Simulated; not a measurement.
# Quasiparticle gap of Y2CF2 (MXene monolayer), part 2 of 2

Wanted: the fundamental gap of Y2CF2 (MXene monolayer) with a many-body correction, and what it costs.

PBE, then G0W0 on it, plane waves, PAW. Known limits of the many-body steps: not at the basis limit; coarse mesh for a sheet; no spin-orbit coupling.

So far. Step 3 (Bands along the symmetry lines): The gap is indirect, with the least direct gap 0.17 eV higher.

### 4. G0W0 on the 6×6×1 mesh

Now the one-shot GW correction: screening in the RPA, then the self-energy of the levels asked for.

This step: G0W0 on PBE, plane waves, PAW.

Input file input.yaml:

```yaml
crystal:
  lattice:
    - [3.5545917742, 0.0, 0.0]
    - [-1.7772958871, 3.0783667766, 0.0]
    - [0.0, 0.0, 33.4]
  atoms:
    - { symbol: C, position: [0.0, 0.0, 0.5] }
    - { symbol: "Y", position: [0.3333333333, 0.6666666667, 0.5410538645] }
    - { symbol: "Y", position: [0.6666666667, 0.3333333333, 0.4589461355] }
    - { symbol: F, position: [0.6666666667, 0.3333333333, 0.5762566794] }
    - { symbol: F, position: [0.3333333333, 0.6666666667, 0.4237433206] }
  periodic: [true, true, false]
kpoints:
  mp_grid: { grid: [6, 6, 1] }
hamiltonian:
  xc: pbe
scf:
  occupations: { method: fixed }
  convergence: { dr2_threshold: 1.0e-10 }
gw:
  n_empty_bands: 293
  ecut_chi: 50.0
  qp_bands: [v2, c2]
  qp_kpoints: band_edges
  screening: { model: contour_deformation }
```

The run is started by

```
dft run input.yaml --threads 4 --pin off --max-ram 17510MiB --backend cpu --events-out ev --progress --plain --runs-dir out
```

Numbers of over 12 decimals in the logs are rounded to 6 here.

Log:

```text
[...]
Crystal: 5 atoms, lattice volume = 365.474 Å³
Basis set: ecut = 420 eV, 7053 PW (Γ)
Bands: 25, of which v1, the nominal top of the filled ones, is band 20 counted from 1 (19 counted from 0)
Symmetry: 12 space group operations
[...]
k-points: 7 of 36
[...]
SCF iter   1: F=—  HF=-9571.436690 eV  |F-HF|=—  |Δ(HF+E_count)|=         —  Δρ=2.21e-3  dr2=1.72e-2  ethr=1.77e-3  ⟨swp⟩=7.0  Hψ=919  notcnv=0  defer=20
[...]
SCF iter  11: F=-9571.433759 eV  HF=-9571.433759 eV  |F-HF|=5.28e-11  |Δ(HF+E_count)|=  9.09e-12  Δρ=3.53e-8  dr2=3.99e-12  ethr=1.00e-12  ⟨swp⟩=3.0  Hψ=363  notcnv=0
SCF 1 converged in 11 iterations: F = -9571.433759 eV  dr2 = 3.99e-12
[...]
G₀W₀ screening: q 1/7
[... further progress lines ...]
SCF converged after 11 iterations
Free energy (F): -9571.433759 eV
[...]
Internal energy: -9571.433759 eV  (E = F + TS)
E sigma→0 (E₀):  -9571.433759 eV
Fermi energy:    -4.278027 eV
[...]
--- Band table (eV; the first three rows and the last of 7) ---
  k-point 0: bands = [... 16 lower, -9.8752, -5.7817, -4.2780, -4.2780, -1.4474 (-1.4474°), -1.2810, -1.1059, -1.1059, ... 1 higher]
  k-point 1: bands = [... 16 lower, -9.7821, -5.4890, -4.9435, -4.3606, -1.8942, -1.1492 (-1.1492°), -0.8637, -0.6837, ... 1 higher]
  k-point 2: bands = [... 16 lower, -9.8802, -5.6836, -5.0485, -4.4365, -2.8111, -0.4433, 0.1360 (0.1360°), 0.2593, ... 1 higher]
  k-point 6: bands = [... 16 lower, -9.8061, -5.5144, -5.5144, -4.9003, -1.2726, -0.2886, -0.2886, 0.3845, ... 1 higher]
  ° read free of the cell's end (the report's vacuum.weakly_bound_levels)
--- G₀W₀: contour deformation, 7 samples at zero and on the imaginary axis and 2 off it, 36 q-points, 293 empty bands' worth ---
  eigenvalues of the whole cell's RPA ε∞ on this k-mesh (on a slab, of 1 + 4πα/V) = 1.1515, 2.9442, 2.9442; static W/v taken at q = 0 is 0.532918
  bands read: the sum over 313 bands ends inside a degenerate multiplet in 1 slot, whose members it reads at an even weight; the widest, k=6: bands 313 to 314 (counted from 1) at 1/2 each
  gw.qp_kpoints: band_edges: 7 of 7 stored k-points solved, in 1 pass; an edge of the gap read off the rows below is read off those points alone
    ik  band        ε_KS         Σx   Σc(E_QP)       V_xc       Z   E_QP_lin       E_QP  E_QP is
     0    19     -4.2780   -17.1634     1.9097   -15.1534  0.6921    -4.3789    -4.3783  root
     0    20     -4.2780   -17.1634     1.9097   -15.1534  0.6921    -4.3789    -4.3783  root
     0    21     -1.4474    -3.7707    -2.7365    -6.9892  0.7860    -0.9492    -0.9654  root
     0    22     -1.2810    -3.9762    -2.7049    -7.1976  0.7820    -0.7447    -0.7645  root
     1    19     -4.9435   -16.4867     2.0399   -14.2589  0.6794    -5.1339    -5.1313  root
     1    20     -4.3606   -16.9000     1.8932   -14.9028  0.6907    -4.4652    -4.4645  root
     1    21     -1.8942    -8.4489    -4.2431   -13.5194  0.7114    -0.9897    -1.0667  root
     1    22     -1.1492    -5.1762    -3.3258    -9.1057  0.7557    -0.5173    -0.5456  root
     2    19     -5.0485   -17.1598     2.3602   -14.5150  0.6820    -5.3392    -5.3331  root
     2    20     -4.4365   -16.9026     1.9447   -14.8454  0.6888    -4.5497    -4.5489  root
     2    21     -2.8111    -8.7204    -3.8479   -13.3436  0.7201    -1.9782    -2.0357  root
     2    22     -0.4433    -6.7678    -3.9895   -11.5045  0.7208     0.3582     0.3040  root
     3    19     -4.9059   -17.0783     2.2859   -14.5419  0.6842    -5.1608    -5.1563  root
     3    20     -4.4448   -17.0610     1.9852   -14.9591  0.6885    -4.5623    -4.5615  root
     3    21     -3.1674    -8.8427    -3.6718   -13.2645  0.7224    -2.3668    -2.4175  root
     3    22      0.0519    -7.7506    -4.7331   -13.3945  0.7050     1.0578     0.9627  root
     4    19     -5.1668   -17.1489     2.3470   -14.4902  0.6813    -5.4861    -5.4785  root
     4    20     -4.7318   -16.3410     1.8623   -14.3405  0.6842    -4.8712    -4.8699  root
     4    21     -1.6423    -8.3115    -4.3464   -13.4829  0.7036    -0.7380    -0.8173  root
     4    22     -1.6317    -9.5878    -4.1131   -14.5454  0.6974    -0.7008    -0.7871  root
     5    19     -4.9963   -16.3969     2.0174   -14.1804  0.6792    -5.1982    -5.1953  root
     5    20     -4.9156   -16.9256     2.2469   -14.4407  0.6829    -5.1576    -5.1535  root
     5    21     -2.2110    -9.2024    -3.9300   -13.9459  0.7089    -1.3227    -1.3973  root
     5    22     -0.4712    -8.7805    -4.6299   -14.2926  0.6781     0.4587     0.4110  root
     6    19     -5.5144   -16.9221     2.4701   -14.1913  0.6591    -5.7808    -5.7751  root
     6    20     -4.9003   -16.7489     2.2420   -14.2571  0.6843    -5.1546    -5.1501  root
     6    21     -1.2726    -8.5919    -4.5121   -13.9268  0.6932    -0.3667    -0.4499  root
     6    22     -0.2886    -8.7291    -4.7345   -14.4152  0.6620     0.6763     0.6629  root
```

It took 73 s on 4 threads of Arm Neoverse V1, shared host; peak memory 1.9 GiB.

Numbers from this step:

```yaml
bands_summed: 313
plane_waves_in_the_screening_matrix: 279
q_points_in_the_mesh: 36
g0w0_gap_on_the_mesh: 1.961 eV
k_of_the_valence_top: 0, 0, 0
k_of_the_conduction_bottom: 0, -0.5, 0
starting_gap_on_the_mesh: 1.111 eV
z_at_the_valence_top: 0.6921
z_at_the_conduction_bottom: 0.7224
least_direct_g0w0_gap_on_the_computed_points: 2.144 eV
```

The gap on the mesh goes from 1.11 eV to 1.96 eV, a correction of +0.85 eV. Between the two edge states, bare exchange in place of the xc potential would open the gap by 6.43 eV, and correlation takes back 5.58 eV.

Limits: finite bands, cutoff and mesh; coarse mesh for a sheet; no spin-orbit coupling. v1 is the top filled band, c1 the lowest empty one. The levels before and after the correction (eV, zero at the valence-band top of each column):

```csv
,conduction bottom,valence top
Kohn-Sham,1.11,0.00
G0W0,1.96,0.00
```

```csv
,level,occupation,energy (eV)
Kohn-Sham,Γ v2-v1,2,0.000
Kohn-Sham,Γ c1,0,2.831
Kohn-Sham,Γ c2,0,2.997
Kohn-Sham,(0 -0.5 0) v2,2,-0.628
Kohn-Sham,(0 -0.5 0) v1,2,-0.167
Kohn-Sham,(0 -0.5 0) c1,0,1.111
Kohn-Sham,(0 -0.5 0) c2,0,4.330
G0W0,Γ v2-v1,2,0.000
G0W0,Γ c1,0,3.413
G0W0,Γ c2,0,3.614
G0W0,(0 -0.5 0) v2,2,-0.778
G0W0,(0 -0.5 0) v1,2,-0.183
G0W0,(0 -0.5 0) c1,0,1.961
G0W0,(0 -0.5 0) c2,0,5.341
```

How the two edges are built up, in eV (the quasiparticle level is the starting level plus Σx plus Σc less Vxc):

```csv
run,edge,start,Σx,Σc,Vxc,Z,QP
G0W0,valence top,-4.28,-17.16,1.91,-15.15,0.69,-4.38
G0W0,conduction bottom,-3.17,-8.84,-3.67,-13.26,0.72,-2.42
```

### 5. What spin-orbit coupling does to the gap

The many-body steps leave out spin-orbit coupling, so its effect is taken from a two-component run, with twice the bands.

This step: DFT, PBE with spin-orbit coupling, plane waves, PAW.

input.yaml, the sections that differ from step 4:

```yaml
kpoints:
  mp_grid: { grid: [6, 6, 1] }
  band_path:
    path: [[0.0, 0.0, 0.0], [0.5, 0.0, 0.0], [0.3333333333, 0.3333333333, 0.0]]
    npoints: 1
scf:
  occupations: { method: fermi_dirac, width: 0.02 }
  n_extra_bands: 10
magnetization:
  noncollinear: true
  spin_orbit: true
output:
  eigenvalues: true
  forces: true
  stress: true
# crystal, hamiltonian: as in step 4
# gw: removed
```

Log:

```text
[...]
non-collinear run that drives no moment, with spin-orbit: no starting moment large enough to seed its density (crystal.atoms[].spin), no starting occupations that ask for one, no magnetisation constraint and no magnetic field, so the semilocal B_xc is pinned to zero
Crystal: 5 atoms, lattice volume = 365.474 Å³
Basis set: ecut = 420 eV, 7053 PW (Γ), exchange–correlation on 48×48×450 points (8 copies of the dense FFT grid, shifted against one another)
Bands: 50, of which v1, the nominal top of the filled ones, is band 40 counted from 1 (39 counted from 0)
Symmetry: 12 space group operations + 12 with time reversal
[...]
k-points: 7 of 36
Projection manifold: j_resolved (fully-relativistic pseudo-atomic orbitals)
[...]
SCF iter   1: F=—  HF=-9578.474792 eV  |F-HF|=—  |Δ(HF+E_count)|=         —  Δρ=5.76e-2  dr2=2.20e1  dr2_m=0.00e0 (ungated)  ethr=3.10e-3  |M|=0.00e0 ∫|m|=0.00e0 μB  |m|>n=0.0e0 m-floor=0.0e0 τ_xc=0.0e0  β_m=0.30  ⟨swp⟩=10.7  Hψ=1187  notcnv=0
[...]
spin=Noncollinear: Resta preconditioning applied to the charge; magnetization (m_x, m_y, m_z) channels mix plain (no charge-response kernel on spin).
SCF iter   2: F=—  HF=-9573.134096 eV  |F-HF|=—  |Δ(HF+E_count)|=    5.34e0  Δρ=1.57e-2  dr2=1.19e0  dr2_m=0.00e0 (ungated)  ethr=3.10e-3  |M|=0.00e0 ∫|m|=0.00e0 μB  |m|>n=0.0e0 m-floor=0.0e0 τ_xc=0.0e0  β_m=0.32  ⟨swp⟩=4.9  Hψ=427  notcnv=0  defer=36
[...]
SCF iter   9: F=-9572.887907 eV  HF=-9572.887907 eV  |F-HF|=4.82e-9  |Δ(HF+E_count)|=   2.18e-7  Δρ=3.46e-6  dr2=4.30e-8  dr2_m=0.00e0 (ungated)  ethr=2.50e-10  |M|=0.00e0 ∫|m|=0.00e0 μB  |m|>n=0.0e0 m-floor=0.0e0 τ_xc=0.0e0  ⟨swp⟩=27.4  Hψ=1449  notcnv=0
SCF 1 converged in 9 iterations: F = -9572.887907 eV  dr2 = 4.30e-8
[...]
SCF converged after 9 iterations
Magnetization: |M| = 0.0000 μB,  M = (+0.0000, +0.0000, +0.0000) μB
Absolute magnetization: 0.0000 μB (∫|m|)
  site 0: m = (+0.0000, +0.0000, +0.0000) μB, |m| = 0.0000 μB  (R = 1.02 Å)
  site 1: m = (+0.0000, +0.0000, +0.0000) μB, |m| = 0.0000 μB  (R = 0.98 Å)
  site 2: m = (+0.0000, +0.0000, +0.0000) μB, |m| = 0.0000 μB  (R = 0.98 Å)
  site 3: m = (+0.0000, +0.0000, +0.0000) μB, |m| = 0.0000 μB  (R = 0.98 Å)
  site 4: m = (+0.0000, +0.0000, +0.0000) μB, |m| = 0.0000 μB  (R = 0.98 Å)
Free energy (F): -9572.887907 eV
[...]
Internal energy: -9572.887907 eV  (E = F + TS)
E sigma→0 (E₀):  -9572.887907 eV
Fermi energy:    -3.725096 eV
[...]
--- Forces (eV/Å), atoms counted from 1 ---
  atom   1  C      0.00000000     0.00000000     0.00000000
  atom   2  Y      0.00000000    -0.00000000     0.03152139
  atom   3  Y      0.00000000     0.00000000    -0.03152139
  atom   4  F      0.00000000    -0.00000000     0.02884826
  atom   5  F     -0.00000000     0.00000000    -0.02884826
  max |Σ_I F_I| component: 6.94e-18 eV/Å
--- 2D stress c σ (N/m, compression-positive) ---
        1.189348       0.000000       0.000000
       -0.000000       1.189348       0.000000
        0.000000       0.000000       0.000000
  P = ½ c Tr σ = 1.1893 N/m
--- Band table (eV; the first three rows and the last of 7) ---
  k-point 0: bands = [... 36 lower, -4.2804, -4.2804, -4.2738, -4.2738, -1.4489 (-1.4489°), -1.4489 (-1.4489°), -1.2825, -1.2825, ... 6 higher]
  k-point 1: bands = [... 36 lower, -4.9426, -4.9426, -4.3595, -4.3595, -1.8932, -1.8932, -1.1509 (-1.1509°), -1.1509 (-1.1509°), ... 6 higher]
  k-point 2: bands = [... 36 lower, -5.0477, -5.0477, -4.4344, -4.4344, -2.8099, -2.8099, -0.4443, -0.4443, ... 6 higher]
  k-point 6: bands = [... 36 lower, -5.4949, -5.4949, -4.8983, -4.8983, -1.2717, -1.2717, -0.2990, -0.2990, ... 6 higher]
  ° read free of the cell's end (the report's vacuum.weakly_bound_levels)
```

Elapsed: 13 s, on 4 threads; peak memory 1.4 GiB; 51 s of CPU time.

Numbers from this step:

```yaml
gap: 1.108 eV
valence_top_at: Γ
conduction_bottom_at: M
least_direct_gap: 1.275 eV
cell_height: 33.4 Å
thickness_between_outer_atoms: 5.094 Å
ionisation_potential_top_face: 4.274 eV
electron_affinity_top_face: 3.166 eV
```

The gap is that of PBE.

With spin-orbit coupling the PBE gap goes from 1.111 eV to 1.108 eV, a change of −0.003 eV, read at the same corners and edge points and on the mesh. Added to the G0W0 gap, 1.961 eV, it gives 1.958 eV.

### 6. Outcome

| Quantity | Value |
| --- | --- |
| PBE gap | 1.11 eV, indirect |
| G0W0 gap on the mesh | 1.96 eV, from k = Γ to k = (0.000, -0.500, 0.000) |
| with the spin-orbit change | 1.96 eV |
| GW settings | 6×6×1 mesh, 293 empty bands, screening to 50 eV |
| known limits | not at the basis limit; coarse mesh for a sheet |

G0W0 changes the gap by +0.85 eV, from 1.11 eV to 1.96 eV on the mesh: the valence edge shifts by −0.10 eV and the conduction edge by +0.75 eV on the run's own scale; in a sheet such absolute shifts are far from their band limit. Z is 0.69 and 0.72 at the edges. The GW step took 73 s, about 22 times the 3.4 s of the PBE step. Bands and cutoff are finite, so the gap is not at the basis limit. The miss can reach some tenths of an eV and take either sign; the mesh is an error of its own. The mesh in the plane is coarse for a sheet; gap and any exciton binding can still move on denser ones.

[Paths, hosts, dates, memory and timing lines, banners, echoed tables and standing remarks are left out of the program output.]

[Logs are printed without paths, hosts, clocks, repeated set-up lines and the standing remarks that a program may print on its own settings, such as how far it seeks lower states.]

[Runs of the session that timed out or met a known fault of the program may be left out.]

[Cells called generated may have been cut or substituted from an entry of the Crystallography Open Database or the Materials Project.]

[Hosts, paths, dates, database ids (printed as entryN), source tags and the programs' standing remarks are cut or masked in the printed files.]
